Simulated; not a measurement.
# Metal on semiconductor: SiC/ZrN, part 2 of 2

Wanted: barrier heights, local density of states and T(E) for SiC/ZrN. The semiconductor is SiC zinc blende(111), undoped, with its far face capped by hydrogen, and the metal is ZrN rock salt(111), with SiC wurtzite(0001) between them (whole bilayers). After relaxation the nearest pair at the metal is N–Si at 1.75 Å, along the normal. The common net has a side of 3.097 Å, which strains the semiconductor by +0.0 %, the layer between by +0.2 % and the metal by -4.8 %, against typed lattice constants near PBE's. The first steps treat the bulk crystals alone.

PBE DFT, plane waves, PAW files (the session's first sound run).

So far. Step 4 (Relaxing the interfaces): The largest force component on a free atom ends at 0.031 eV/Å. The work functions of the outer faces are 3.06 and 7.21 eV. Step 5 (T(E) from the semiconductor into the metal, atomic …): The semiconductor's channels close between -1.05 and +0.40 eV. In the worse lead the potential repeats within 82 meV, which the program flags as too much for a lead, so the metal lead, which has this step, is on the short side.

## 6. The contact's transmission, atomic planes in the barrier 16, gap between the electrodes 22.04 Å

System of this step: SiC/ZrN. The cell holds 44 atoms: 15 C, 15 Si, 7 N, 6 Zr and 1 H. Cell: a = 3.097 Å, b = 3.097 Å, c = 69.198 Å, α = 90.0°, β = 90.0°, γ = 120.0°. Regions: left electrode, 14 atoms (7 C and 7 Si); barrier, 16 atoms (8 C and 8 Si); right electrode, 13 atoms (7 N and 6 Zr). Vacuum lies along c.

A thicker layer between them.

Input file input.yaml:

```yaml
crystal:
  lattice:
    - [3.097, 0.0, 0.0]
    - [-1.5485, 2.6820806755, 0.0]
    - [0.0, 0.0, 69.1976882486]
  atoms:
    - { symbol: C, position: [0.66666667, 0.33333333, 0.1170559336] }
    - { symbol: Si, position: [0.0, 0.0, 0.1261907667] }
    - { symbol: C, position: [0.0, 0.0, 0.1535986635] }
    - { symbol: Si, position: [0.33333333, 0.66666667, 0.1627334966] }
    - { symbol: C, position: [0.33333333, 0.66666667, 0.1901413934] }
    - { symbol: Si, position: [0.66666667, 0.33333333, 0.1992762265] }
    - { symbol: C, position: [0.66666667, 0.33333333, 0.2266841233] }
    - { symbol: Si, position: [0.0, 0.0, 0.2358189564] }
    - { symbol: C, position: [0.0, 0.0, 0.2632268532] }
    - { symbol: Si, position: [0.33333333, 0.66666667, 0.2723616863] }
    - { symbol: C, position: [0.33333333, 0.66666667, 0.299769583] }
    - { symbol: Si, position: [0.66666667, 0.33333333, 0.3089044162] }
    - { symbol: C, position: [0.66666667, 0.33333333, 0.3363065517] }
    - { symbol: Si, position: [0.0, 0.0, 0.3454370576] }
    - { symbol: C, position: [0.0, 0.0, 0.3728368353] }
    - { symbol: Si, position: [0.33333333, 0.66666667, 0.3820385126] }
    - { symbol: C, position: [0.33333333, 0.66666667, 0.4095109089] }
    - { symbol: Si, position: [0.0, 0.0, 0.4186963091] }
    - { symbol: C, position: [0.0, 0.0, 0.4461633566] }
    - { symbol: Si, position: [0.33333333, 0.66666667, 0.4553711402] }
    - { symbol: C, position: [0.33333333, 0.66666667, 0.4828638347] }
    - { symbol: Si, position: [0.0, 0.0, 0.4920492348] }
    - { symbol: C, position: [0.0, 0.0, 0.5195162823] }
    - { symbol: Si, position: [0.33333333, 0.66666667, 0.5287240659] }
    - { symbol: C, position: [0.33333333, 0.66666667, 0.5562167604] }
    - { symbol: Si, position: [0.0, 0.0, 0.5654021605] }
    - { symbol: C, position: [0.0, 0.0, 0.5928692081] }
    - { symbol: Si, position: [0.33333333, 0.66666667, 0.6020769916] }
    - { symbol: C, position: [0.33333333, 0.66666667, 0.6295696861] }
    - { symbol: Si, position: [0.0, 0.0, 0.6386523772] }
    - { symbol: "N", position: [0.0, 0.0, 0.663921598] }
    - { symbol: Zr, position: [0.33333333, 0.66666667, 0.6814594124] }
    - { symbol: "N", position: [0.66666667, 0.33333333, 0.6996011495] }
    - { symbol: Zr, position: [0.0, 0.0, 0.7195250897] }
    - { symbol: "N", position: [0.33333333, 0.66666667, 0.7394490299] }
    - { symbol: Zr, position: [0.66666667, 0.33333333, 0.75937297] }
    - { symbol: "N", position: [0.0, 0.0, 0.7792969102] }
    - { symbol: Zr, position: [0.33333333, 0.66666667, 0.7992208504] }
    - { symbol: "N", position: [0.66666667, 0.33333333, 0.8191447905] }
    - { symbol: Zr, position: [0.0, 0.0, 0.8390687307] }
    - { symbol: "N", position: [0.33333333, 0.66666667, 0.8589926709] }
    - { symbol: Zr, position: [0.66666667, 0.33333333, 0.8789166111] }
    - { symbol: "N", position: [0.0, 0.0, 0.8988405512] }
    - { symbol: H, position: [0.66666667, 0.33333333, 0.1011594488] }
kpoints:
  mp_grid: { grid: [12, 12, 1] }
scf:
  occupations: { method: fermi_dirac, width: 0.1 }
  max_iter: 150
hamiltonian:
  xc: pbe
efield:
  axis: 3
  dipole_correction: true
output:
  transmission:
    kmesh: [18, 18]
    e_range: [-2.5, 2.5]
    de: 0.05
    leads: [[5, 7], [36, 38]]
  dos: { projected: true, e_range: [-6, 5], de: 0.05 }
  write_potential: true
  write_density: true
  volumetric_format: npy
```

On the command line:

```console
$ dft run input.yaml --threads 4 --pin off --max-ram 16384MiB --backend cpu --events-out ev --progress --plain --runs-dir out
```

Elapsed: 3.4 min, on 4 threads of Arm Neoverse V2, shared host; peak memory 3.3 GiB.

This step gave:

```yaml
free_energy: -41132.3516 eV
fermi_energy: 9.116 eV
potential_step_in_the_lower_lead: 16.8 meV
```

One spin. Table of transmission, zone mean by energy, zero at the Fermi level:

```tsv
energy (eV)	transmission, zone mean
-2.400	0.0340
-2.300	0.0497
-2.200	0.0155
-2.150	0.0292
-2.000	0.00938
-1.800	0.00233
-1.600	0
-1.550	0.0140
-1.400	0
-1.200	0
-1.000	0
-0.800	0
-0.600	0
-0.400	0
-0.200	0
0.000	0
0.200	5.9e-8
0.400	2.8e-7
0.600	4.3e-7
0.800	6.6e-7
1.000	9.5e-7
1.200	1.9e-6
1.400	3.0e-6
1.600	6.7e-6
1.800	1.2e-4
2.000	0.00229
2.100	0.0250
2.200	0.0106
2.400	0.0564
```

One spin. Table of open channels, zone mean by energy, zero at the Fermi level:

```tsv
energy (eV)	lower lead	upper lead
-2.400	1.17	0.231
-2.200	0.898	0.287
-2.000	0.620	0.417
-1.800	0.435	0.417
-1.600	0.324	0.491
-1.400	0.139	0.620
-1.200	0	0.698
-1.000	0	0.772
-0.800	0	0.920
-0.600	0	0.994
-0.400	0	1.01
-0.200	0	1.05
0.000	0	1.13
0.200	0.00926	1.30
0.400	0.0648	1.48
0.600	0.120	1.52
0.800	0.139	1.61
1.000	0.176	1.65
1.200	0.306	1.5
1.400	0.306	1.63
1.600	0.361	1.69
1.800	0.472	1.69
2.000	0.528	1.75
2.200	0.602	1.96
2.400	0.639	1.89
```

Projected DOS an atom over height of the atomic layer and energy from the Fermi level. Layers: H C Si C Si C Si C Si C Si C Si C Si C Si C Si C Si C Si C Si C Si C Si C Si N Zr N Zr N Zr N Zr N Zr N Zr N; projections on atoms miss part of the total, and the computed bands can run out at the top of the range; a column is the mean of 3 neighbouring layers, the last of those left over.

Ten even steps from '0' (0.00 states/eV) to '9' (1.76 states/eV), each cell a mean:
```
111111111133532
111111212134643
112111111133533
111111111123424
000011111022423
000000100022322
000000000011311
000000000011211
000000000001211
000000000001211
000000000001119
000000000001105
000000000100104
011101011330003
121212122320006
132323243320000
132323232321010
132323232322231
132323222224461
122222121238781
121222121127560
211211111124330
```
Columns: height of the atomic layer (Å) from 7.94 to 61.5 (not evenly spaced); rows upwards: energy from the Fermi level (eV) from -6 to 5.

The semiconductor's channels close between -1.30 and +0.10 eV. In the worse lead the potential repeats within 82 meV, which the program flags as too much for a lead, so the metal lead, which has this step, is on the short side. At one or more of this run's solves the program warned of density in the dipole ramp over its bound, where dipole, forces and levels can be off.

## 7. The first cell with another functional

This step: PBEsol DFT, plane waves, PAW files; ballistic transmission by layer matching between semi-infinite leads.

System of this step: SiC/ZrN. The cell holds 36 atoms: 11 C, 11 Si, 7 N, 6 Zr and 1 H. Cell: a = 3.097 Å, b = 3.097 Å, c = 59.046 Å, α = 90.0°, β = 90.0°, γ = 120.0°. Regions: left electrode, 14 atoms (7 C and 7 Si); barrier, 8 atoms (4 C and 4 Si); right electrode, 13 atoms (7 N and 6 Zr). Vacuum lies along c.

The first cell is run again with another functional of like gap, which tests the alignment more than the gap.

Input file input.yaml:

```yaml
crystal:
  lattice:
    - [3.097, 0.0, 0.0]
    - [-1.5485, 2.6820806755, 0.0]
    - [0.0, 0.0, 59.0459824731]
  atoms:
    - { symbol: C, position: [0.66666667, 0.33333333, 0.1371812215] }
    - { symbol: Si, position: [0.0, 0.0, 0.1478865957] }
    - { symbol: C, position: [0.0, 0.0, 0.1800066996] }
    - { symbol: Si, position: [0.33333333, 0.66666667, 0.1907120738] }
    - { symbol: C, position: [0.33333333, 0.66666667, 0.2228321777] }
    - { symbol: Si, position: [0.66666667, 0.33333333, 0.2335375519] }
    - { symbol: C, position: [0.66666667, 0.33333333, 0.2656576559] }
    - { symbol: Si, position: [0.0, 0.0, 0.27636303] }
    - { symbol: C, position: [0.0, 0.0, 0.308483134] }
    - { symbol: Si, position: [0.33333333, 0.66666667, 0.3191885082] }
    - { symbol: C, position: [0.33333333, 0.66666667, 0.3513086121] }
    - { symbol: Si, position: [0.66666667, 0.33333333, 0.3620139863] }
    - { symbol: C, position: [0.66666667, 0.33333333, 0.3941273385] }
    - { symbol: Si, position: [0.0, 0.0, 0.4048276414] }
    - { symbol: C, position: [0.0, 0.0, 0.4369382305] }
    - { symbol: Si, position: [0.33333333, 0.66666667, 0.4477219412] }
    - { symbol: C, position: [0.33333333, 0.66666667, 0.4799176341] }
    - { symbol: Si, position: [0.0, 0.0, 0.4906822692] }
    - { symbol: C, position: [0.0, 0.0, 0.5228716936] }
    - { symbol: Si, position: [0.33333333, 0.66666667, 0.5336625605] }
    - { symbol: C, position: [0.33333333, 0.66666667, 0.5658820414] }
    - { symbol: Si, position: [0.0, 0.0, 0.5765263087] }
    - { symbol: "N", position: [0.0, 0.0, 0.6061400367] }
    - { symbol: Zr, position: [0.33333333, 0.66666667, 0.6266931067] }
    - { symbol: "N", position: [0.66666667, 0.33333333, 0.6479539312] }
    - { symbol: Zr, position: [0.0, 0.0, 0.6713033708] }
    - { symbol: "N", position: [0.33333333, 0.66666667, 0.6946528104] }
    - { symbol: Zr, position: [0.66666667, 0.33333333, 0.71800225] }
    - { symbol: "N", position: [0.0, 0.0, 0.7413516896] }
    - { symbol: Zr, position: [0.33333333, 0.66666667, 0.7647011292] }
    - { symbol: "N", position: [0.66666667, 0.33333333, 0.7880505688] }
    - { symbol: Zr, position: [0.0, 0.0, 0.8114000083] }
    - { symbol: "N", position: [0.33333333, 0.66666667, 0.8347494479] }
    - { symbol: Zr, position: [0.66666667, 0.33333333, 0.8580988875] }
    - { symbol: "N", position: [0.0, 0.0, 0.8814483271] }
    - { symbol: H, position: [0.66666667, 0.33333333, 0.1185516729] }
kpoints:
  mp_grid: { grid: [12, 12, 1] }
scf:
  occupations: { method: fermi_dirac, width: 0.1 }
  max_iter: 150
hamiltonian:
  xc: pbesol
efield:
  axis: 3
  dipole_correction: true
output:
  transmission:
    kmesh: [18, 18]
    e_range: [-2.5, 2.5]
    de: 0.05
    leads: [[5, 7], [28, 30]]
  dos: { projected: true, e_range: [-6, 5], de: 0.05 }
  write_potential: true
  write_density: true
  volumetric_format: npy
```

It took 2.5 min on 4 threads; peak memory 2.5 GiB.

This step gave:

- free energy: -37013.1166 eV
- Fermi energy: 8.655 eV
- potential step in the lower lead: 3.2 meV
- potential step in the upper lead: 82.4 meV

One spin. The transmission, zone mean by energy, zero at the Fermi level:

```tsv
energy (eV)	transmission, zone mean
-2.400	0.118
-2.250	0.126
-2.200	0.120
-2.000	0.0741
-1.800	0.0445
-1.600	0.0153
-1.500	0.0342
-1.400	0.0106
-1.200	0.00465
-1.000	0.00301
-0.800	0
-0.600	0
-0.400	0
-0.200	0
0.000	0
0.200	0
0.400	4.0e-5
0.600	3.1e-4
0.800	5.8e-4
1.000	0.00105
1.200	0.00151
1.400	0.00210
1.600	0.00268
1.800	0.00292
2.000	0.00631
2.200	0.0116
2.400	0.0302
```

One spin. The open channels, zone mean by energy, zero at the Fermi level:

```tsv
energy (eV)	lower lead	upper lead
-2.400	1.45	0.231
-2.200	1.35	0.287
-2.000	1.10	0.417
-1.800	0.769	0.417
-1.600	0.583	0.528
-1.400	0.435	0.620
-1.200	0.287	0.698
-1.000	0.0648	0.772
-0.800	0	0.920
-0.600	0	0.994
-0.400	0	1.01
-0.200	0	1.05
0.000	0	1.13
0.200	0	1.30
0.400	0.00926	1.48
0.600	0.0648	1.52
0.800	0.120	1.61
1.000	0.139	1.67
1.200	0.176	1.54
1.400	0.231	1.63
1.600	0.306	1.69
1.800	0.343	1.65
2.000	0.472	1.78
2.200	0.528	1.96
2.400	0.602	1.92
```

Projected DOS an atom over height of the atomic layer and energy from the Fermi level. Layers: H C Si C Si C Si C Si C Si C Si C Si C Si C Si C Si C Si N Zr N Zr N Zr N Zr N Zr N Zr N; projections on atoms miss part of the total, and the computed bands can run out at the top of the range; a column is the mean of 3 neighbouring layers, the last of those left over.

Ten even steps from '0' (0.00 states/eV) to '9' (1.65 states/eV), each cell a mean:
```
112121215362
111111216472
112221115352
100011115253
000011104343
000000004231
000000003231
000000002130
000000002131
000000001121
000000001127
000000001014
010101011113
121212251002
132323231004
232324331000
232323231110
233323231322
132322233545
122222126974
222212126653
221212123431
```
Columns: height of the atomic layer (Å) from 7.94 to 50.7 (not evenly spaced); rows upwards: energy from the Fermi level (eV) from -6 to 5.

The semiconductor's channels close between -0.95 and +0.35 eV. In the worse lead the potential repeats within 82 meV, which the program flags as too much for a lead, so the metal lead, which has this step, is on the short side. At one or more of this run's solves the program warned of density in the dipole ramp over its bound, where dipole, forces and levels can be off.

## 8. A repeat with changed settings

This step: PBE DFT, plane waves, PAW files; ballistic transmission by layer matching between semi-infinite leads; changed: output.transmission.kpoints = null, output.transmission.kmesh = [1, 1].

The setting was drawn as a possible misstep, on purpose. Where the input is shown as a difference, that is against the step before, not the twin.

input.yaml: that of step 7 with these lines changed.

```diff
@@ -48,3 +48,3 @@
 hamiltonian:
-  xc: pbesol
+  xc: pbe
 efield:
@@ -54,3 +54,3 @@
   transmission:
-    kmesh: [18, 18]
+    kmesh: [1, 1]
     e_range: [-2.5, 2.5]
```

Elapsed: 87 s, on 4 threads; peak memory 2.5 GiB; 5.7 min of CPU time.

Residual by cycle:

cycle, log10 residual and a bar from the least value:
```
        1        1.9 ##############################
        3        1.9 ##############################
        4        1.0 ###########################
        6       -1.2 ####################
        8       -2.6 ###############
        9       -2.6 ###############
       11       -3.1 #############
       12       -3.2 #############
       14       -4.0 ##########
       16       -5.7 #####
       17       -6.5 ##
       19       -7.1
```

The run finished. A setting was moved off its sound value on purpose, so it serves as a test and not as the result.

The fault put into the input: one point across the current (output.transmission.kmesh = [1, 1]).

The mean transmission between -2.50 and +2.50 eV is 0.00513 against 0.0161 in the twin: a change of -68 %, at 0.59 times the CPU time.

Side by side:

```tsv
quantity	this run	sound run	difference
channels of the upper lead	3	1.1296	1.87
```

The two runs differ clearly in the channels of the upper lead: 3 against 1.13.

## 9. Summary of results

| Property | Result |
| --- | --- |
| valence edge of the semiconductor lead against the Fermi level, 8 planes | -1.05 eV |
| conduction edge of the semiconductor lead against the Fermi level, 8 planes | +0.40 eV |
| valence edge of the semiconductor lead against the Fermi level, 16 planes | -1.30 eV |
| conduction edge of the semiconductor lead against the Fermi level, 16 planes | +0.10 eV |
| valence edge of the semiconductor lead against the Fermi level, PBEsol | -0.95 eV |
| conduction edge of the semiconductor lead against the Fermi level, PBEsol | +0.35 eV |

What this shows: The metal's Fermi level lies in the gap of the semiconductor, 0.40 eV under the first conduction channel and 1.05 eV over the last valence one, as read in the lead, away from the contact; bands can bend on the way there. The edges are read from the typed mesh and energy grid, to 0.05 eV at best. Adding 8 atomic planes to the layer under the metal moves the conduction edge by -0.30 eV. The added planes are copies of a relaxed pair, not bulk, so this is no clean test of a field. PBEsol moves the edges to -0.95 and +0.35 eV, 1.30 eV apart on the grid against 1.45 eV. The semiconductor is undoped and only a few nanometres thick, with its far face capped by hydrogen. A semilocal functional narrows gaps, and the two barriers add up to the gap, so their sum is too small. No spin-orbit coupling, phonons, disorder or image charges enter; the interfaces are ordered, one cell wide and lattice-matched by strain. Semilocal gaps are too small, which can bring a band edge of the barrier nearer to the Fermi level than it is.

[Logs are printed without paths, hosts, clocks, repeated set-up lines and the standing remarks that a program may print on its own settings, such as how far it seeks lower states.]

[Hosts, paths, dates, database ids (printed as entryN), source tags and the programs' standing remarks are cut or masked in the printed files.]
